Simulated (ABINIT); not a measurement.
# CsH3Pb (Pm-3m): from the cell to the phonon bands, part 2 of 4

How does CsH3Pb (Pm-3m) vibrate, and is this structure a minimum?

ABINIT 10.8.3; DFT PBE, scalar-relativistic, plane waves, PseudoDojo norm-conserving pseudopotentials.

So far. Step 5 (Relaxation): The volume changes by -0.1 % in this run and stands -14.9 % from the first cell. The relaxed cell has a = 4.762 Å (conventional setting).

The structure was built from a prototype and need not be the compound's stable phase.

In doubt: a PseudoDojo file used here is known to give poor structures and forces, so the values of those runs are not to be relied on.

**8. Linear response at Γ**

The derivative of the wavefunctions by k comes first, since the response to a field is built on it; then the field and the displacements that symmetry doesn't supply are solved at q = 0.

It reads the wavefunctions written in step 6.

Contents of dfpt_gamma.abi:

```
ndtset 2

# common to the responses
getwfk_filepath "gso_WFK"
kptopt 2
nqpt 1
qpt 0.0 0.0 0.0
asr 0
chneut 0

# d/dk
rfelfd1 2
rfdir1 1 1 1
iscf1 -3
tolwfr1 1.0d-20

# displacements, field
rfphon2 1
rfatpol2 1 5
rfdir2 1 1 1
rfelfd2 3
getddk2 1
tolvrs2 1.0d-10
prtwf2 0

# basis, mesh and filling
ecut 32.0
ngkpt 4 4 4
nshiftk 1
shiftk 0.0 0.0 0.0
istwfk *1
occopt 1
nband 13
nstep 100
diemac 9.0
prtebands 0
prtgsr 0
useylm 1

# cell and atoms
acell 3*1.0 Angstrom
rprim 
    4.761933092 0.0 0.0
    0.0 4.761933092 0.0
    0.0 0.0 4.761933092
ntypat 3
znucl 55 82 1
natom 5
typat 1 2 3 3 3
xred 
    0.0 0.0 0.0
    0.5 0.5 0.5
    0.5 0.5 0.0
    0.5 0.0 0.5
    0.0 0.5 0.5
pp_dirpath "./pseudo"
pseudos "Cs.upf, Pb.upf, H.upf"
```

Launch:

```bash
OMP_NUM_THREADS=1 mpirun -n 4 abinit dfpt_gamma.abi > dfpt_gamma.log
```

Numbers of over 12 decimals in the logs are rounded to 6 here.

dfpt_gamma.abo, the main output file:

```text
[banners, grids, parts of the stress and lines that vanish by symmetry left out]
- input  file    -> dfpt_gamma.abi
- output file    -> dfpt_gamma.abo
- root for input  files -> dfpt_gammai
[...]
DATASET    1 : space group Pm -3 m (#221); Bravais cP (primitive cubic)
[...]
nfft =      110592          nkpt =          36
[...]
DATASET    2 : space group Pm -3 m (#221); Bravais cP (primitive cubic)
[...]
nfft =      110592          nkpt =          36
[...]
== DATASET  1 ==================================================================
[...]
cutoff_energies: {ecut:  32.0, pawecutdg:  -1.0, }
[...]
-  1.00000   1.00000  171031                  znucl, zion, pspdat
[...]
Perturbation : derivative vs k along direction   1
[...]
-ETOT  1  -25.312200165818     -2.531E+01 1.059E+00 0.000E+00
 ETOT  2  -25.407119082035     -9.492E-02 2.232E-02 0.000E+00
 ETOT  3  -25.413904842196     -6.786E-03 1.529E-02 0.000E+00
 ETOT  4  -25.414784163303     -8.793E-04 1.723E-04 0.000E+00
 ETOT  5  -25.414908723194     -1.246E-04 2.841E-04 0.000E+00
[...]
At SCF step   29   max residual=  9.89E-21 < tolwfr=  1.00E-20 =>converged.
[...]
Perturbation : derivative vs k along direction   2
[...]
-ETOT  1  -25.312462361422     -2.531E+01 1.059E+00 0.000E+00
[...]
At SCF step   30   max residual=  9.94E-21 < tolwfr=  1.00E-20 =>converged.
[...]
Perturbation : derivative vs k along direction   3
[...]
-ETOT  1  -25.312200165529     -2.531E+01 1.059E+00 0.000E+00
[...]
At SCF step   30   max residual=  9.94E-21 < tolwfr=  1.00E-20 =>converged.
[...]
1        1       5.5355589536    0.0000000000
     1        2       0.0000000000    0.0000000000
     1        3       0.0000000000    0.0000000000
     2        1       0.0000000000    0.0000000000
     2        2       5.5355589541   -0.0000000000
     2        3       0.0000000000    0.0000000000
     3        1       0.0000000000    0.0000000000
     3        2       0.0000000000    0.0000000000
     3        3       5.5355589546   -0.0000000000
[...]
== DATASET  2 ==================================================================
[...]
cutoff_energies: {ecut:  32.0, pawecutdg:  -1.0, }
[...]
Perturbation : displacement of atom   1   along direction   1
[...]
-ETOT  1   1.287140     -7.826E+02 4.424E+00 2.032E+02
[...]
At SCF step   20       vres2   =  1.02E-11 < tolvrs=  1.00E-10 =>converged.
[...]
Perturbation : displacement of atom   2   along direction   1
[...]
-ETOT  1   4.005965     -1.541E+04 2.405E+01 4.503E+02
[...]
At SCF step   20       vres2   =  4.48E-12 < tolvrs=  1.00E-10 =>converged.
[...]
Perturbation : displacement of atom   3   along direction   1
[...]
-ETOT  1  0.440261     -7.994E+01 1.462E+00 1.429E+03
[...]
At SCF step   16       vres2   =  2.80E-11 < tolvrs=  1.00E-10 =>converged.
[...]
Perturbation : displacement of atom   3   along direction   3
[...]
-ETOT  1  -3.633496     -8.626E+01 7.562E+00 1.039E+03
[...]
At SCF step   13       vres2   =  9.82E-11 < tolvrs=  1.00E-10 =>converged.
[...]
Perturbation : homogeneous electric field along direction   1
[...]
-ETOT  1  -4280.3531324187     -4.280E+03 5.320E+02 5.728E+05
[...]
ETOT 18  -4520.1319672064      5.912E-10 1.759E-11 6.484E-10
 ETOT 19  -4520.1319672053      1.142E-09 2.287E-12 3.654E-11
 At SCF step   19       vres2   =  3.65E-11 < tolvrs=  1.00E-10 =>converged.
[...]
Dielectric tensor, in cartesian coordinates,
[...]
1    7   1    7       160.8891845461        -0.0000000000
   1    7   2    7        -0.0000000000        -0.0000000000
   1    7   3    7        -0.0000000000        -0.0000000000
   2    7   1    7        -0.0000000000        -0.0000000000
   2    7   2    7       160.8891845461        -0.0000000000
   2    7   3    7        -0.0000000000        -0.0000000000
   3    7   1    7        -0.0000000000        -0.0000000000
   3    7   2    7        -0.0000000000        -0.0000000000
   3    7   3    7       160.8891845461        -0.0000000000
  Effective charges, in cartesian coordinates,
[...]
1    1   1    7         3.4881424382         0.0000000000
   2    1   1    7         0.0000000000         0.0000000000
   3    1   1    7         0.0000000000         0.0000000000
   1    2   1    7         8.1433772964         0.0000000000
   2    2   1    7         0.0000000000         0.0000000000
[...]
Effective charges, in cartesian coordinates,
[...]
2    7   1    5         0.0000000000         0.0000000000
   3    7   1    5         0.0000000000         0.0000000000
   1    7   2    5         0.0000000000         0.0000000000
   2    7   2    5         3.7324003160         0.0000000000
   3    7   2    5         0.0000000000         0.0000000000
   1    7   3    5         0.0000000000         0.0000000000
   2    7   3    5         0.0000000000         0.0000000000
   3    7   3    5         3.7324003160         0.0000000000
  Phonon wavevector (reduced coordinates) :  0.00000  0.00000  0.00000
 Phonon energies in Hartree :
[...]
Phonon frequencies in cm-1    :
- -1.199858E+03 -1.199858E+03 -1.199858E+03  3.114911E-01  3.114914E-01
-  3.114924E-01  5.333361E+01  5.333361E+01  5.333361E+01  1.783210E+02
-  1.783210E+02  1.783210E+02  3.368037E+02  3.368037E+02  3.368037E+02
  Phonon at Gamma, with non-analyticity in the
[...]
Phonon energies in Hartree :
[...]
Phonon frequencies in cm-1    :
- -1.199858E+03 -1.199858E+03 -4.716094E+01  3.114911E-01  3.114914E-01
-  3.894800E+01  5.333361E+01  5.333361E+01  1.783210E+02  1.783210E+02
-  1.783210E+02  3.208159E+02  3.368037E+02  3.368037E+02  4.898843E+02
  Phonon at Gamma, with non-analyticity in the
[...]
Phonon energies in Hartree :
[...]
Phonon frequencies in cm-1    :
- -1.199858E+03 -1.199858E+03 -4.716094E+01  3.114911E-01  3.114924E-01
-  3.894800E+01  5.333361E+01  5.333361E+01  1.783210E+02  1.783210E+02
-  1.783210E+02  3.208159E+02  3.368037E+02  3.368037E+02  4.898843E+02
  Phonon at Gamma, with non-analyticity in the
[...]
Phonon energies in Hartree :
[...]
Phonon frequencies in cm-1    :
- -1.199858E+03 -1.199858E+03 -4.716094E+01  3.114914E-01  3.114924E-01
-  3.894800E+01  5.333361E+01  5.333361E+01  1.783210E+02  1.783210E+02
-  1.783210E+02  3.208159E+02  3.368037E+02  3.368037E+02  4.898843E+02
[...]
fcart2     0.0000000000E+00  0.0000000000E+00  0.0000000000E+00
           strten2     0.0000000000E+00  0.0000000000E+00  0.0000000000E+00
================================================================================
```

Elapsed: 15 min, on 4 MPI ranks of Intel Xeon at 2.50GHz (Skylake/Cascade Lake), shared host; 57 min of CPU time.

This step gave:

```
miss of the charge sum rule                                       : 4.662 e
largest acoustic frequency at the zone centre before the sum rule : 0.31 cm⁻¹
highest optical zone-centre mode (no LO-TO term)                  : 336.8 cm⁻¹
lowest optical zone-centre mode                                   : -1200 cm⁻¹
mean high-frequency dielectric constant                           : 160.9
largest Born charge in size (third of the trace)                  : 8.143 e
```

Born charge (rows field, columns displacement), before the sum rule (e), principal values of the symmetric part by kind of site:

```tsv
atom	atoms with these values	low	middle	high	mean
Cs1	1	3.49	3.49	3.49	3.49
Pb2	1	8.14	8.14	8.14	8.14
H3	3	-23.76	3.73	3.73	-5.43
```

In full for Pb2:

```
8.14 0.00 0.00
0.00 8.14 0.00
0.00 0.00 8.14
```

High-frequency dielectric tensor:

```
160.9   0.0   0.0
  0.0 160.9   0.0
  0.0   0.0 160.9
```

The acoustic modes at Γ come out as far as 0.3 cm⁻¹ from zero, where they should vanish, a small numerical error; the Born charges miss their sum rule by 4.7 e, too much: mesh or cutoff is short for the field response. The lowest optical mode is imaginary, 1200i cm⁻¹, an instability at this level and on this k mesh.

**9. Zone-centre analysis**

anaddb reads the merged derivatives, imposes the acoustic sum rule and charge neutrality, and adds the LO-TO term along chosen directions.

Contents of anaddb.abi:

```
ddb_filepath "gamma_DDB"
output_file "anaddb.abo"
outdata_prefix "anaddb"
asr 1
chneut 1
enunit 2
eivec 1
nph1l 1
qph1l 0.0 0.0 0.0 1.0
dieflag 2
nph2l 3
qph2l 
    1.0 0.0 0.0 0.0
    0.0 0.0 1.0 0.0
    1.0 1.0 1.0 0.0
```

Contents of mrgddb.in:

```
gamma_DDB
merged
2
dfpt_gammao_DS2_DDB
gso_DDB
```

Launch:

```bash
mrgddb < mrgddb.in > mrgddb.log
OMP_NUM_THREADS=1 anaddb anaddb.abi > anaddb.log
```

anaddb.abo, the main output file:

```text
[banners, grids, parts of the stress and lines that vanish by symmetry left out]
-outvars_anaddb: echo values of input variables ----------------------

 Flags :
[...]
Dielectric Tensor and Effective Charges
[...]
Effective charge tensors after
[...]
Phonon wavevector (reduced coordinates) :  0.00000  0.00000  0.00000
 Phonon energies in Hartree :
[...]
Phonon energies in meV     :
- -1.487639E+02 -1.487639E+02 -1.487639E+02  0.000000E+00  0.000000E+00
-  0.000000E+00  6.612518E+00  6.612518E+00  6.612518E+00  2.210428E+01
-  2.210428E+01  2.210428E+01  4.175589E+01  4.175589E+01  4.175589E+01
 Phonon frequencies in cm-1    :
- -1.199862E+03 -1.199862E+03 -1.199862E+03  0.000000E+00  0.000000E+00
-  0.000000E+00  5.333356E+01  5.333356E+01  5.333356E+01  1.782830E+02
-  1.782830E+02  1.782830E+02  3.367840E+02  3.367840E+02  3.367840E+02
 Phonon frequencies in Thz     :
- -3.597096E+01 -3.597096E+01 -3.597096E+01  0.000000E+00  0.000000E+00
-  0.000000E+00  1.598900E+00  1.598900E+00  1.598900E+00  5.344791E+00
-  5.344791E+00  5.344791E+00  1.009653E+01  1.009653E+01  1.009653E+01
 Phonon energies in Kelvin  :
- -1.726334E+03 -1.726334E+03 -1.726334E+03  0.000000E+00  0.000000E+00
-  0.000000E+00  7.673509E+01  7.673509E+01  7.673509E+01  2.565095E+02
-  2.565095E+02  2.565095E+02  4.845570E+02  4.845570E+02  4.845570E+02
[...]
-  1  1.67233749E-05  0.00000000E+00  0.00000000E+00
-     0.00000000E+00  0.00000000E+00  0.00000000E+00
-  2  6.90730327E-05  0.00000000E+00  0.00000000E+00
-     0.00000000E+00  0.00000000E+00  0.00000000E+00
-  3  3.22615149E-03 -1.15914260E-06  0.00000000E+00
-     0.00000000E+00  0.00000000E+00  0.00000000E+00
-  4  3.22615149E-03  8.21228370E-06  0.00000000E+00
-     0.00000000E+00  0.00000000E+00  0.00000000E+00
-  5 -2.28566109E-02 -1.15914260E-06  0.00000000E+00
-     0.00000000E+00  0.00000000E+00  0.00000000E+00
[...]
-  1  0.00000000E+00  1.67233749E-05  0.00000000E+00
-     0.00000000E+00  0.00000000E+00  0.00000000E+00
-  2  0.00000000E+00  6.90730327E-05  0.00000000E+00
-     0.00000000E+00  0.00000000E+00  0.00000000E+00
-  3  1.15914260E-06  3.22615149E-03  0.00000000E+00
-     0.00000000E+00  0.00000000E+00  0.00000000E+00
-  4  1.15914260E-06 -2.28566109E-02  0.00000000E+00
-     0.00000000E+00  0.00000000E+00  0.00000000E+00
-  5 -8.21228370E-06  3.22615149E-03  0.00000000E+00
-     0.00000000E+00  0.00000000E+00  0.00000000E+00
[...]
-  1  0.00000000E+00  0.00000000E+00  1.67233759E-05
-     0.00000000E+00  0.00000000E+00  0.00000000E+00
-  2  0.00000000E+00  0.00000000E+00  6.90730371E-05
-     0.00000000E+00  0.00000000E+00  0.00000000E+00
-  3  0.00000000E+00  0.00000000E+00 -2.28566124E-02
-     0.00000000E+00  0.00000000E+00  0.00000000E+00
-  4  0.00000000E+00  0.00000000E+00  3.22615170E-03
-     0.00000000E+00  0.00000000E+00  0.00000000E+00
[...]
Phonon at Gamma, with non-analyticity in the
[...]
Phonon energies in Hartree :
[...]
Phonon energies in meV     :
- -1.487639E+02 -1.487639E+02 -1.491745E+01  0.000000E+00  0.000000E+00
-  0.000000E+00  6.612518E+00  6.612518E+00  1.398274E+01  2.210428E+01
[...]
Phonon frequencies in cm-1    :
[...]
Phonon frequencies in Thz     :
[...]
Phonon energies in Kelvin  :
[...]
-  0.000000E+00  7.673509E+01  7.673509E+01  1.622629E+02  2.565095E+02
-  2.565095E+02  2.565095E+02  4.845570E+02  4.845570E+02  7.424205E+02
[...]
-  5  0.00000000E+00  0.00000000E+00  1.26442746E-03
-     0.00000000E+00  0.00000000E+00  0.00000000E+00
[...]
-  1  0.00000000E+00 -1.26441765E-03  0.00000000E+00
-     0.00000000E+00  0.00000000E+00  0.00000000E+00
-  2  0.00000000E+00 -1.26442009E-03  0.00000000E+00
-     0.00000000E+00  0.00000000E+00  0.00000000E+00
-  3  0.00000000E+00 -1.26442746E-03  0.00000000E+00
-     0.00000000E+00  0.00000000E+00  0.00000000E+00
-  4  0.00000000E+00 -1.26442202E-03  0.00000000E+00
-     0.00000000E+00  0.00000000E+00  0.00000000E+00
-  5  0.00000000E+00 -1.26442746E-03  0.00000000E+00
-     0.00000000E+00  0.00000000E+00  0.00000000E+00
[...]
Phonon at Gamma, with non-analyticity in the
[...]
Phonon energies in Hartree :
[...]
Phonon energies in meV     :
- -1.487639E+02 -1.487639E+02 -1.491745E+01  0.000000E+00  0.000000E+00
-  0.000000E+00  6.612518E+00  6.612518E+00  1.398274E+01  2.210428E+01
-  2.210428E+01  2.210428E+01  4.175589E+01  4.175589E+01  6.397685E+01
 Phonon frequencies in cm-1    :
- -1.199862E+03 -1.199862E+03 -1.203173E+02  0.000000E+00  0.000000E+00
[...]
Phonon frequencies in Thz     :
[...]
Phonon energies in Kelvin  :
[...]
Phonon at Gamma, with non-analyticity in the
[...]
Phonon energies in Hartree :
[...]
Phonon energies in meV     :
[...]
Phonon frequencies in cm-1    :
[...]
Phonon frequencies in Thz     :
[...]
Phonon energies in Kelvin  :
[...]
-  0.000000E+00  7.673509E+01  7.673509E+01  1.622629E+02  2.565095E+02
-  2.565095E+02  2.565095E+02  4.845570E+02  4.845570E+02  7.424205E+02
[...]
-  4 -1.30162779E-02  2.26985548E-03  4.80725346E-03
-     0.00000000E+00  0.00000000E+00  0.00000000E+00
-  5 -3.59909633E-03  8.20902443E-03  4.80725346E-03
-     0.00000000E+00  0.00000000E+00  0.00000000E+00
[...]
;  5 -7.79048377E-03  7.73513038E-03  7.73513038E-03
;     0.00000000E+00  0.00000000E+00  0.00000000E+00
-
```

Elapsed: 0.83 s, on 1 thread.

Read from the output:

```
highest mode moved by the LO-TO term : 516.0 cm⁻¹
```

No LO-TO term; unit eigenvectors of the mass-weighted matrix, from anaddb's displacements. The modes at Γ (shares of kinetic energy by element, %) (negative means imaginary):

```tsv
mode	frequency (cm⁻¹)	symmetry	Cs %	Pb %	H %
1	-1199.9	T1u	0	0	100
2	-1199.9	T1u	0	0	100
3	-1199.9	T1u	0	0	100
4	0.0	acoustic	39	60	1
5	0.0	acoustic	39	60	1
6	0.0	acoustic	39	60	1
7	53.3	T1u	61	39	0
8	53.3	T1u	61	39	0
9	53.3	T1u	61	39	0
10	178.3	T2u	0	0	100
11	178.3	T2u	0	0	100
12	178.3	T2u	0	0	100
13	336.8	T1u	0	1	99
14	336.8	T1u	0	1	99
15	336.8	T1u	0	1	99
```

Displacements in mode 3 (-1199.9 cm⁻¹), the largest set to 1:
```
Cs1  0.00  0.00  0.00
Pb2  0.00  0.00  0.00
H3   0.00  0.00 -1.00
H4   0.00  0.00  0.14
H5   0.00  0.00  0.14
```

Displacements in mode 7 (53.3 cm⁻¹), the largest set to 1:
```
Cs1  0.00  0.00 -1.00
Pb2  0.00  0.00  0.64
H3   0.00  0.00  0.38
H4   0.00  0.00  0.28
H5   0.00  0.00  0.28
```

With imaginary modes the relaxed-ion tensors have no meaning and are not tabulated.

The rule moves no optical mode by more than 0.1 cm⁻¹.

(Part 2 of 4 ends here.)

[Host names and launcher messages were left out of these logs when they were recorded.]

[Logs are printed without paths, hosts, clocks, repeated set-up lines and the standing remarks that a program may print on its own settings, such as how far it seeks lower states.]

[Hosts, paths, dates, database ids (printed as entryN), source tags and the programs' standing remarks are cut or masked in the printed files.]
